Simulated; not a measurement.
**3-layer 1T-HfS2 (AA) in a perpendicular field**

The cell holds 9 atoms: 6 S and 3 Hf. Cell: a = 3.610 Å, b = 3.610 Å, c = 32.474 Å, α = 90.0°, β = 90.0°, γ = 120.0°. Regions: layer 1: 1T-HfS2, 3 atoms (2 S and 1 Hf); layer 2: 1T-HfS2, 3 atoms (2 S and 1 Hf); layer 3: 1T-HfS2, 3 atoms (2 S and 1 Hf). Vacuum lies along c.

```xyz
9
Lattice="3.6098 0.0000 0.0000 -1.8049 3.1262 0.0000 0.0000 0.0000 32.4735" Properties=species:S:1:pos:R:3
S     1.8049    1.0421    9.0000
Hf    0.0000    0.0000   10.4588
S     0.0000    2.0841   11.9143
S     1.8049    1.0421   14.7818
Hf    0.0000    0.0000   16.2368
S     0.0000    2.0841   17.6917
S     1.8049    1.0421   20.5592
Hf    0.0000    0.0000   22.0147
S     0.0000    2.0841   23.4735
```

```
method                                     : plane-wave DFT, PBE-D3(BJ), built-in PAW (and 1 further level or step)
program                                    : unnamed code
settings of one run                        : cutoff 420 eV, 18×18×1 k-mesh, Fermi-Dirac occupations, smearing width 0.02585 eV, 3 layers, stack 3-layer 1T-HfS2 (AA), PAW set soft 2
cost                                       : 12 runs, 24 min in all on 4 threads of Arm Neoverse N1, shared host (the runs of this entry)
notes                                      : The program’s warnings: xc potential rough in thin density. Semilocal functionals give gaps that are too small, and excitons are not included. Spin-orbit coupling is left out, which matters for the bands of elements this heavy.
gap without field                          : 1.09 eV
ionisation energy, upper face              : 6.31 eV
electron affinity, upper face              : 5.22 eV
equivalent conductor thickness, atoms held : 14.3 Å
```

The induced dipole equals that of a perfect conductor 14.25 Å thick, while the outer atoms lie 14.47 Å apart; an out-of-plane ε follows only once a thickness t is chosen, by 1 − 1/ε = 14.25 Å / t. The gap goes from 1.09 eV to 0.38 eV at -0.4 V/Å.

[Logs are printed without paths, hosts, clocks, repeated set-up lines and the standing remarks that a program may print on its own settings, such as how far it seeks lower states.]

[Hosts, paths, dates, database ids (printed as entryN), source tags and the programs' standing remarks are cut or masked in the printed files.]

[Maps of the electrostatic potential energy from the program leave out the sawtooth potential of an applied field or a dipole correction, so their vacuum need not be flat; planar profiles and work functions include it.]
